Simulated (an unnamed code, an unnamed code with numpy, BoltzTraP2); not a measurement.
## NaCuCl2 (invented, alpha-NaFeO2 type): Seebeck coefficient, 600 K against p-type doping, fitted and tested on a withheld row

System: NaCuCl2 (invented, alpha-NaFeO2 type), 1 Na, 1 Cu and 2 Cl in the cell, space group R-3m. Cell as run: a = 6.417, b = 6.417, c = 6.417 Å, angles 34.0, 34.0, 34.0°, 4 atoms. From the study “Band extrema and thermoelectric coefficients of NaCuCl2 (invented, alpha-NaFeO2 type)”.

Method: DFT PBEsol, scalar-relativistic, plane waves, PAW (unnamed code). Settings shared by all rows: cutoff 420 eV. Semilocal functionals usually give gaps that are too small, and light masses that are too light along with them. The structure was built on a prototype and is not known to exist; its stability against other structures was not tested.

Boltzmann transport in rigid bands with a constant relaxation time, without phonon drag. Mean of the diagonal.

The table, with one value held back:

| p-type doping (cm⁻³) | Seebeck coefficient, 600 K (μV/K) |
| --- | --- |
| 1.000e17 | ? |
| 1.000e18 | 921.9 |
| 3.000e18 | 827.3 |
| 1.000e19 | 723.5 |
| 3.000e19 | 628.8 |
| 1.000e20 | 525.1 |
| 3.000e20 | 430.4 |
| 1.000e21 | 326.6 |

Q: What Seebeck coefficient, 600 K should the row at p-type doping = 1.000e17 cm⁻³ hold? Fit a suitable law to the other rows.

**Law.** For a non-degenerate semiconductor the Seebeck coefficient moves by (k/e) ln 10 = 198 μV/K for each decade of carriers, a straight line in log10 n. Only rows with |S| over 200 μV/K (a picked bound, near the onset of degeneracy) and past any maximum of |S| are used. In symbols, S = c0 + c1 log10 n, with Seebeck coefficient, 600 K in μV/K.

**Fit.** Least squares on 7 rows: the means are 19.4901 for log10 n and 626.229 for the value; the sums about the means are Sxx = 7.00091 and Sxy = -1389.23. So c1 = Sxy/Sxx = -198.436 and c0 = 626.229 − c1 × 19.4901 = 4493.77.

```csv
p-type doping (cm⁻³),log10 n,computed,fit,computed − fit
1.000e18,18,921.9,921.92,-0.02
3.000e18,18.477,827.3,827.27,0.03
1.000e19,19,723.5,723.49,0.01
3.000e19,19.477,628.8,628.83,-0.03
1.000e20,20,525.1,525.05,0.05
3.000e20,20.477,430.4,430.40,0.00
1.000e21,21,326.6,326.61,-0.01
```

The slope is -198 μV/K a decade, 100 % of the non-degenerate 198.

**Prediction.** At p-type doping = 1.000e17 cm⁻³, log10 n = 17, so the law predicts 1120.36 μV/K. The computed value is 1120.2 μV/K, 0.16 below the prediction (under 0.1 % of it). The row lies beyond the fitted rows, so this is an extrapolation. The miss is 5.7 times the rms residual of the fit, 0.03.

Measured cost of this study's runs, whether or not they are used above (unnamed code, PBEsol, NaCuCl2, 4 atoms, cutoff 420 eV), all on 2 threads of AMD EPYC 9R45 (Zen 5), shared host:

| run | k-mesh | dense mesh | runs | wall time |
| --- | --- | --- | --- | --- |
| SCF | 6×6×6 | – | 1 | 0.64 s |
| cell relaxation | 6×6×6 | – | 1 | 3.1 s |
| cell relaxation | 9×9×9 | – | 2 | 2.9 to 5.3 s each |
| SCF, dense-mesh levels and bands, from a saved state | 9×9×9 | 18×18×18 | 1 | 6.4 s |
| SCF and states at listed k-points, from a saved state | 9×9×9 | – | 1 | 2.5 s |

[Launcher and loader lines and one remark on files are left out of these logs.]

[Logs are printed without paths, hosts, clocks, repeated set-up lines and the standing remarks that a program may print on its own settings, such as how far it seeks lower states.]

[Hosts, paths, dates, database ids (printed as entryN), source tags and the programs' standing remarks are cut or masked in the printed files.]
